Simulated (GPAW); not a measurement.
**Core-hole calculation of the Y L₃ edge in YCu (Pm-3m)**

What does one-electron theory with a core hole give for the Y L₃ edge of YCu (Pm-3m)?

Method: X-ray absorption from dipole matrix elements to empty bands, plane-wave PAW LDA, in GPAW 26.7.0.

### 1. The starting structure

Symmetry: Pm-3m, No. 221, cubic system. Conventional cell: a = 3.458 Å, b = 3.458 Å, c = 3.458 Å, α = 90.00°, β = 90.00°, γ = 90.00°. Nearest to Y lie 8 Cu at 2.99 Å. Cu has 8 Y at 2.99 Å nearest. Farther neighbours are not listed.

Structure file:

```xyz
2
Lattice="3.4581 0.0000 0.0000 0.0000 3.4581 0.0000 0.0000 0.0000 3.4581" Properties=species:S:1:pos:R:3 pbc="T T T"
Y     0.0000    0.0000    0.0000
Cu    1.7291    1.7291    1.7291
```

### 2. The field without a hole

A plain self-consistent run shows whether there is a gap, which decides the set-up of the core-hole run.

File scf.py:

```python
import numpy as np
from ase import Atoms
from ase.parallel import parprint, paropen
from gpaw import GPAW, PW, FermiDirac, Mixer, MixerDif, setup_paths
from gpaw.test import gen
setup_paths.insert(0, '.')
gen('Y', name='nch2p', xcname='LDA', corehole=(2, 1, 0), write_xml=True)
from gpaw.mpi import world
world.barrier()

atoms = Atoms('YCu',
    cell=[[3.45811539, 0, 0],
     [0, 3.45811539, 0],
     [0, 0, 3.45811539]],
    scaled_positions=[[0, 0, 0],
     [0.5, 0.5, 0.5]],
    pbc=True)
atoms.calc = calc = GPAW(legacy_gpaw=True, mode=PW(430), xc='LDA', setups={0: 'nch2p'},
    kpts={'size': (7, 7, 7), 'gamma': True}, occupations=FermiDirac(0.05),
    charge=0, mixer=Mixer(0.1, 5, 50), maxiter=150,
    convergence={'density': 0.0001}, txt='scf.txt')
energy = atoms.get_potential_energy() + calc.get_reference_energy()
ef = calc.get_fermi_level()
out = dict(energy=energy, fermi=ef, forces=atoms.get_forces().tolist())
parprint(f'all-electron energy {energy:.4f} eV, Fermi level {ef:.4f} eV')
ev = np.array([[calc.get_eigenvalues(k, s) for k in range(len(calc.get_ibz_k_points()))] for s in range(calc.get_number_of_spins())])
out['homo'], out['lumo'], out['counts'] = ev[ev < ef].max(), ev[ev > ef].min(), sorted(set((ev < ef).sum((0, 2)).tolist()))
out['filled'] = (ev[:, 0] < ef).sum(1).tolist()
import json
with paropen('out.json', 'w') as f:
    json.dump(out, f)
```

Launch:

```
> OMP_NUM_THREADS=1 mpirun -n 4 gpaw python scf.py
```

Numbers of over 12 decimals in the logs are rounded to 6 here.

The log of the run:

```text
Input parameters:
  convergence: {density: 0.0001}
  kpts: {gamma: True,
         size: (7, 7, 7)}
  maxiter: 150
  mixer: {backend: pulay,
          beta: 0.1,
          method: separate,
          nmaxold: 5,
          weight: 50}
  mode: {ecut: 430.0,
         name: pw}
  occupations: {fixmagmom: False,
                name: fermi-dirac,
                width: 0.05}
  setups: {0: nch2p}

Initialize ...

[... PAW data sets ...]

Reference energy: -136938.983471  # eV

Spin-paired calculation

[... convergence settings ...]
Symmetries present (total): 48
  [... symmetry matrices ...]

343 k-points: 7 x 7 x 7 Monkhorst-Pack grid
20 k-points in the irreducible part of the Brillouin zone
       k-points in crystal coordinates                weights
   0:     0.00000000    0.00000000    0.00000000          1/343
   1:     0.14285714    0.00000000    0.00000000          6/343
   2:     0.14285714    0.14285714    0.00000000         12/343
   3:     0.14285714    0.14285714    0.14285714          8/343
   4:     0.28571429    0.00000000    0.00000000          6/343
   5:     0.28571429    0.14285714    0.00000000         24/343
   6:     0.28571429    0.14285714    0.14285714         24/343
   7:     0.28571429    0.28571429    0.00000000         12/343
   8:     0.28571429    0.28571429    0.14285714         24/343
   9:     0.28571429    0.28571429    0.28571429          8/343
          ...
  19:     0.42857143    0.42857143    0.42857143          8/343

Wave functions: Plane wave expansion
  Cutoff energy: 430.000 eV
  Number of coefficients (min, max): 820, 861
  Pulay-stress correction: 0.000000 eV/Ang^3 (de/decut=0.000000)
  Using FFTW library
  Wavefunction extrapolation:
    Improved wavefunction reuse through dual PAW basis

Occupation numbers: Fermi-Dirac:
  width: 0.0500  # eV

Eigensolver
   Davidson(niter=2)

Densities:
  Coarse grid: 18*18*18 grid
  Fine grid: 36*36*36 grid
  Total Charge: 0.000000

Density mixing:
  Method: separate
  Backend: pulay
  Linear mixing parameter: 0.1
  old densities: 5
  Width of damping distribution: 1.1
  Damping of long wavelength oscillations: 50

[... Hamiltonian set-up ...]
Number of atoms: 2
Number of atomic orbitals: 22
Number of bands in calculation: 18
Number of valence electrons: 22
Bands to converge: occupied

... initialized

Initializing position-dependent things.

Density initialized from atomic densities
Creating initial wave functions:
  18 bands from LCAO basis set

Positions:
   0 Y      0.000000    0.000000    0.000000    ( 0.0000,  0.0000,  0.0000)
   1 Cu     1.729058    1.729058    1.729058    ( 0.0000,  0.0000,  0.0000)

Unit cell:
           periodic     x           y           z      points  spacing
  1. axis:    yes    3.458115    0.000000    0.000000    18     0.1921
  2. axis:    yes    0.000000    3.458115    0.000000    18     0.1921
  3. axis:    yes    0.000000    0.000000    3.458115    18     0.1921

  Lengths:   3.458115   3.458115   3.458115
  Angles:   90.000000  90.000000  90.000000

Effective grid spacing dv^(1/3) = 0.1921

iter:   1   -12.416294
iter:   2   -10.423830   -0.74  -1.13
iter:   3   -10.354698   -2.16  -1.47
iter:   4   -10.234978   -1.89  -1.55
iter:   5   -10.244708   -2.33  -1.99
iter:   6   -10.229423   -2.85  -2.33
iter:   7   -10.227909   -3.63  -2.87
iter:   8   -10.227847c  -5.72  -3.24
iter:   9   -10.227942c  -4.64  -3.33
iter:  10   -10.228005c  -3.96  -3.12
iter:  11   -10.227801c  -4.77  -3.31
iter:  12   -10.227795c  -6.07  -4.26c
iter:  13   -10.227796c  -7.81c -4.37c

Converged after 13 iterations.

Dipole moment: (0.000000, -0.000000, -0.000000) |e|*Ang

Energy contributions relative to reference atoms: (reference = -136938.983471)

Kinetic:        -14.771117
Potential:      +11.963290
External:        +0.000000
XC:              -7.344202
Entropy (-ST):   -0.018272
Local:           -0.066631
SIC:             +0.000000
--------------------------
Free energy:    -10.236932
Extrapolated:   -10.227796

Showing only first 2 kpts
 Kpt  Band  Eigenvalues  Occupancy
  0     9      4.39973    2.00000
  0    10      7.77700    0.00020
  0    11      7.77700    0.00020
  0    12     12.07348    0.00000

  1     9      4.41510    2.00000
  1    10      7.75819    0.00029
  1    11      7.76825    0.00024
  1    12     10.96462    0.00000

Fermi level: 7.31687

No gap
No difference between direct/indirect transitions

Forces in eV/Ang:
  0 Y    -0.00000   -0.00000   -0.00000
  1 Cu   -0.00000   -0.00000   -0.00000
Scalar-relativistic atomic LDA calculation for Y (Yttrium, Z=39)
Core hole in 2p state (2p occupation: 6.0)
750 radial gridpoints.
|------------------------------------------------|
|------------------------------------------------|
[... the atom generator's iteration count ...]

Energy contributions:
-------------------------
Kinetic:    +3468.645094
XC:          -105.479064
Potential:  -6743.658531
-------------------------
Total:      -3380.492502

state      eigenvalue         ekin         rmax
-----------------------------------------------
1s^2.0 :  -618.543443   785.386613        0.025
2s^2.0 :   -84.799187   156.853497        0.141
2p^6.0 :   -75.594584   151.889632        0.113
3s^2.0 :   -13.512336    39.809453        0.422
3p^6.0 :   -10.520490    36.681922        0.416
3d^10.0:    -5.564517    31.548104        0.361
4s^2.0 :    -1.763072     8.054635        1.128
4p^6.0 :    -1.027192     6.241997        1.244
4d^1.0 :    -0.097195     2.169838        1.804
5s^2.0 :    -0.155371     0.952255        3.320
5p^0.0 :    -0.054980     0.500247        4.410
-----------------------------------------------
(units: Bohr and Hartree)

Generating PAW setup
Kinetic energy of the core from tauc = 3468.026130082391
Cutoffs:
rc(s)=2.510
rc(p)=2.490
rc(d)=2.430
rc(vbar)=2.450
rc(comp)=2.410
rc(nct)=2.510

Kinetic energy of the core states: 3411.009492
Charge: 0.0
Core electrons: 28.0
Valence electrons: 11.0
Pseudo-core charge: 0.003786
Shape function alpha=1.722
Pseudo-electron charge 7.472037
state    eigenvalue         norm
--------------------------------
4s(2) :    -1.763072     0.685202
5s(2) :    -0.155371     0.971849
4p(6) :    -1.027192     0.548140
5p(0) :    -0.054980     0.976393
4d(1) :    -0.097195     0.865310
*d    :     0.902805
--------------------------------

Diagonalizing with gridspacing h=0.050

state   all-electron     PAW
-------------------------------
4s:      -1.763072    -1.763529
4p:      -1.027192    -1.027856
4d:      -0.097195    -0.097523
*f:                    0.059866
-------------------------------
all-electron energy -136949.2113 eV, Fermi level 7.3169 eV
```

Run time: 8.8 s. Hardware: 4 MPI ranks of Arm Neoverse N1, shared host; peak memory 0.16 GiB.

The mesh shows no gap, so the system is treated as a metal and the core electron is put at the Fermi level (neutral cell).

### 3. Spectrum without a core hole, Y atom 1

Without a hole the spectrum is the empty density of states of the right symmetry on the absorber, weighted by matrix elements. It needs only the small cell and serves as the baseline. The data set with a hole of occupation 0 only carries the core orbital.

The absorber has 8 Cu at 2.99 Å and 6 Y at 3.46 Å (cube and octahedron, as in bcc, site symmetry m-3m).

File xas.py:

```python
import numpy as np
from ase import Atoms
from ase.parallel import parprint, paropen
from gpaw import GPAW, PW, FermiDirac, Mixer, MixerDif, setup_paths
from gpaw.test import gen
setup_paths.insert(0, '.')
gen('Y', name='nch2p', xcname='LDA', corehole=(2, 1, 0), write_xml=True)
from gpaw.mpi import world
world.barrier()

atoms = Atoms('YCu',
    cell=[[3.45811539, 0, 0],
     [0, 3.45811539, 0],
     [0, 0, 3.45811539]],
    scaled_positions=[[0, 0, 0],
     [0.5, 0.5, 0.5]],
    pbc=True)
atoms.calc = calc = GPAW(legacy_gpaw=True, mode=PW(430), xc='LDA', setups={0: 'nch2p'},
    kpts={'size': (10, 10, 10), 'gamma': True}, occupations=FermiDirac(0.1),
    charge=0, mixer=Mixer(0.1, 5, 50), maxiter=150,
    convergence={'density': 0.0001}, txt='scf.txt')
energy = atoms.get_potential_energy() + calc.get_reference_energy()
ef = calc.get_fermi_level()
out = dict(energy=energy, fermi=ef, forces=atoms.get_forces().tolist())
parprint(f'all-electron energy {energy:.4f} eV, Fermi level {ef:.4f} eV')
ev = np.array([[calc.get_eigenvalues(k, s) for k in range(len(calc.get_ibz_k_points()))] for s in range(calc.get_number_of_spins())])
out['homo'], out['lumo'], out['counts'] = ev[ev < ef].max(), ev[ev > ef].min(), sorted(set((ev < ef).sum((0, 2)).tolist()))
out['filled'] = (ev[:, 0] < ef).sum(1).tolist()

from ase.units import Ha
from gpaw.xas import dipole_matrix_elements
nb = int(calc.get_number_of_electrons() / 2) + 33
top = nb
nscf = calc.fixed_density(kpts={'size': (8, 8, 8), 'gamma': True},
    convergence={'eigenstates': 1.0}, txt='nscf.txt')
nscf.diagonalize_full_hamiltonian(nbands=nb)
cell = atoms.cell.array
ops = [cell.T @ U.T @ np.linalg.inv(cell.T) for U in nscf.wfs.kd.symmetry.op_scc]
E = np.arange(-25, 34, 0.1)
fwhm = np.interp(E, [4, 25], [1.5, 3.5])
Y, X, zero, highest = 0, 0, 1e9, 1e9
for spin in range(nscf.get_number_of_spins()):
    wfs = nscf.wfs
    A = dipole_matrix_elements(wfs.setups[0])
    eps = np.zeros((wfs.kd.nibzkpts, nb))
    d = np.zeros((3, A.shape[1], wfs.kd.nibzkpts, nb), complex)
    for kpt in wfs.kpt_u:
        if kpt.s == spin and 0 in kpt.P_ani:
            eps[kpt.k] = kpt.eps_n * Ha
            d[:, :, kpt.k] = (kpt.weight * wfs.nspins / 2) ** 0.5 * np.inner(A, kpt.P_ani[0])
    world.sum(eps)
    world.sum(d)
    T = np.einsum('amkn,bmkn->abkn', d, d.conj()).real
    T = sum(np.einsum('ai,ijkn,bj->abkn', R, T, R) for R in ops) / len(ops)
    empty = eps > ef
    zero, highest = min(zero, eps[empty].min()), min(highest, eps[:, top - 1].min())
    lines = [(eps, T, empty)] if spin == 0 else lines + [(eps, T, empty)]
for eps, T, empty in lines:
    f = np.einsum('aakn->akn', T).reshape(3, -1)
    x = eps.ravel() - zero
    w = np.interp(x, E, fwhm) / 2.35482
    g = np.exp(-0.5 * ((E[:, None] - x) / w) ** 2) / (w * (2 * np.pi) ** 0.5)
    Y = Y + (f * empty.ravel()) @ g.T
    X = X + (f * ~empty.ravel()) @ g.T
out.update(E=E.round(2).tolist(), xas=Y.tolist(), xes=X.tolist(), zero=zero, valid=highest - zero, nk=len(eps), nb=nb)
for i in range(0, len(E), 10):
    parprint(f'{E[i]:7.2f}', *(f'{v:10.3e}' for v in Y[:, i]))
import json
with paropen('out.json', 'w') as f:
    json.dump(out, f)
```

Launch:

```
> OMP_NUM_THREADS=1 mpirun -n 4 gpaw python xas.py
```

The log of the run:

```text
Input parameters:
  convergence: {density: 0.0001}
  kpts: {gamma: True,
         size: (10, 10, 10)}
  maxiter: 150
  mixer: {backend: pulay,
          beta: 0.1,
          method: separate,
          nmaxold: 5,
          weight: 50}
  mode: {ecut: 430.0,
         name: pw}
  occupations: {fixmagmom: False,
                name: fermi-dirac,
                width: 0.1}
  setups: {0: nch2p}

Initialize ...

[...]
*d    :     0.902805
--------------------------------

Diagonalizing with gridspacing h=0.050

state   all-electron     PAW
-------------------------------
4s:      -1.763072    -1.763529
4p:      -1.027192    -1.027856
4d:      -0.097195    -0.097523
*f:                    0.059866
-------------------------------
all-electron energy -136949.2414 eV, Fermi level 7.3034 eV
[...]
32.00  1.187e-05  1.187e-05  1.187e-05
  33.00  1.231e-05  1.231e-05  1.231e-05
[key lines of the parts left out:]
Converged after 13 iterations.
Dipole moment: (0.000000, -0.000000, -0.000000) |e|*Ang
Free energy:    -10.279347
Fermi level: 7.30340
```

It took 36 s on 4 MPI ranks; peak memory 0.26 GiB.

The Y L₃ spectrum, Y atom 1, no core hole (energy from the lowest empty level; intensity scaled to a mean of 1 over the first 20 eV):

| E (eV) | intensity |
| --- | --- |
| -2.0 | 0.00 |
| -1.4 | 0.02 |
| -0.8 | 0.12 |
| -0.2 | 0.47 |
| 0.4 | 0.91 |
| 1.0 | 1.15 |
| 1.6 | 1.36 |
| 2.2 | 1.59 |
| 2.8 | 1.75 |
| 3.4 | 1.92 |
| 4.0 | 1.77 |
| 4.6 | 1.31 |
| 5.2 | 1.18 |
| 5.8 | 1.50 |
| 6.4 | 1.63 |
| 7.0 | 1.38 |
| 7.6 | 1.10 |
| 8.2 | 1.00 |
| 8.8 | 1.00 |
| 9.4 | 1.04 |
| 10.0 | 1.07 |
| 10.6 | 1.04 |
| 11.2 | 0.94 |
| 11.8 | 0.82 |
| 12.4 | 0.70 |
| 13.0 | 0.59 |
| 13.6 | 0.49 |
| 14.2 | 0.44 |
| 14.8 | 0.44 |
| 15.4 | 0.47 |
| 16.0 | 0.51 |
| 16.6 | 0.54 |
| 17.2 | 0.58 |
| 17.8 | 0.63 |
| 18.4 | 0.68 |
| 19.0 | 0.73 |
| 19.6 | 0.74 |
| 20.2 | 0.72 |
| 20.8 | 0.67 |
| 21.4 | 0.62 |
| 22.0 | 0.58 |
| 22.6 | 0.56 |
| 23.2 | 0.55 |
| 23.8 | 0.56 |
| 24.4 | 0.56 |
| 25.0 | 0.58 |
| 25.6 | 0.59 |
| 26.2 | 0.61 |
| 26.8 | 0.61 |
| 27.4 | 0.60 |
| 28.0 | 0.60 |
| 28.6 | 0.61 |
| 29.2 | 0.61 |
| 29.8 | 0.61 |
| 30.4 | 0.60 |
| 31.0 | 0.58 |
| 31.6 | 0.56 |

Main maxima below 30 eV (height): 3.6 eV (1.93), 6.2 eV (1.64), 10.0 eV (1.07), 19.6 eV (0.74) and 29.4 eV (0.61). At an L edge the dipole rule selects empty d (and weakly s) states on the absorber, and the strong line at the onset measures the empty part of its d band.

The same matrix elements for filled bands give the Y L₃ emission of Y atom 1 (ground-state approximation; energy from the lowest empty level, largest value 1):

| E (eV) | emission |
| --- | --- |
| -24.00 | 0.00 |
| -23.25 | 0.00 |
| -22.50 | 0.00 |
| -21.75 | 0.00 |
| -21.00 | 0.00 |
| -20.25 | 0.00 |
| -19.50 | 0.00 |
| -18.75 | 0.00 |
| -18.00 | 0.00 |
| -17.25 | 0.00 |
| -16.50 | 0.00 |
| -15.75 | 0.00 |
| -15.00 | 0.00 |
| -14.25 | 0.00 |
| -13.50 | 0.00 |
| -12.75 | 0.00 |
| -12.00 | 0.00 |
| -11.25 | 0.00 |
| -10.50 | 0.00 |
| -9.75 | 0.00 |
| -9.00 | 0.00 |
| -8.25 | 0.00 |
| -7.50 | 0.00 |
| -6.75 | 0.01 |
| -6.00 | 0.03 |
| -5.25 | 0.09 |
| -4.50 | 0.28 |
| -3.75 | 0.63 |
| -3.00 | 0.70 |
| -2.25 | 0.52 |
| -1.50 | 0.70 |
| -0.75 | 1.00 |
| 0.00 | 0.60 |
| 0.75 | 0.11 |
| 1.50 | 0.01 |
| 2.25 | 0.00 |
| 3.00 | 0.00 |

Emission maxima: -3.2 eV (0.73) and -0.8 eV (1.00).

### 4. Reference energy of the supercell

The photon energy needs a difference of total energies, so the cell and mesh of the coming hole run are first run without a hole.

scf.py, as its differences from that of step 2:

```diff
@@ -10,11 +10,25 @@
 
-atoms = Atoms('YCu',
-    cell=[[3.45811539, 0, 0],
-     [0, 3.45811539, 0],
-     [0, 0, 3.45811539]],
+atoms = Atoms('Y8Cu8',
+    cell=[[6.91623078, 0, 0],
+     [0, 6.91623078, 0],
+     [0, 0, 6.91623078]],
     scaled_positions=[[0, 0, 0],
-     [0.5, 0.5, 0.5]],
+     [0, 0, 0.5],
+     [0, 0.5, 0],
+     [0.5, 0, 0],
+     [0, 0.5, 0.5],
+     [0.5, 0, 0.5],
+     [0.5, 0.5, 0],
+     [0.5, 0.5, 0.5],
+     [0.25, 0.25, 0.25],
+     [0.25, 0.25, 0.75],
+     [0.25, 0.75, 0.25],
+     [0.75, 0.25, 0.25],
+     [0.25, 0.75, 0.75],
+     [0.75, 0.25, 0.75],
+     [0.75, 0.75, 0.25],
+     [0.75, 0.75, 0.75]],
     pbc=True)
 atoms.calc = calc = GPAW(legacy_gpaw=True, mode=PW(430), xc='LDA', setups={0: 'nch2p'},
-    kpts={'size': (7, 7, 7), 'gamma': True}, occupations=FermiDirac(0.05),
+    kpts={'size': (4, 4, 4), 'gamma': True}, occupations=FermiDirac(0.1),
     charge=0, mixer=Mixer(0.1, 5, 50), maxiter=150,
```

Launch:

```
> OMP_NUM_THREADS=1 mpirun -n 4 gpaw python scf.py
```

The log of the run:

```text
Input parameters:
  convergence: {density: 0.0001}
  kpts: {gamma: True,
         size: (4, 4, 4)}
  maxiter: 150
  mixer: {backend: pulay,
          beta: 0.1,
          method: separate,
          nmaxold: 5,
          weight: 50}
  mode: {ecut: 430.0,
         name: pw}
  occupations: {fixmagmom: False,
                name: fermi-dirac,
                width: 0.1}
  setups: {0: nch2p}

Initialize ...

[...]
5s(2) :    -0.155371     0.971849
4p(6) :    -1.027192     0.548140
5p(0) :    -0.054980     0.976393
4d(1) :    -0.097195     0.865310
*d    :     0.902805
--------------------------------

Diagonalizing with gridspacing h=0.050

state   all-electron     PAW
-------------------------------
4s:      -1.763072    -1.763529
4p:      -1.027192    -1.027856
4d:      -0.097195    -0.097523
*f:                    0.059866
-------------------------------
all-electron energy -1095593.9665 eV, Fermi level 7.3767 eV
[key lines of the parts left out:]
Converged after 17 iterations.
Dipole moment: (0.000000, 0.000000, 0.000000) |e|*Ang
Free energy:    -82.280227
Fermi level: 7.37670
```

It took 2.3 min on 4 MPI ranks; peak memory 0.31 GiB.

Reference energy: -1095593.967 eV with the cores included.

(Part 1 of 3 ends here.)

[Banner, clock and machine lines of the logs are left out without a mark of their own.]

[Logs are printed without paths, hosts, clocks, repeated set-up lines and the standing remarks that a program may print on its own settings, such as how far it seeks lower states.]

[Hosts, paths, dates, database ids (printed as entryN), source tags and the programs' standing remarks are cut or masked in the printed files.]

[Lists of maxima count a maximum above −3 eV only where it reaches 4 % of the highest in the window and stands out from its surroundings by 2 % of it (1.5 % where it reaches 55 %); shoulders and weaker maxima are passed over, and of the rest the first, up to two pre-edge ones and the few strongest are named.]
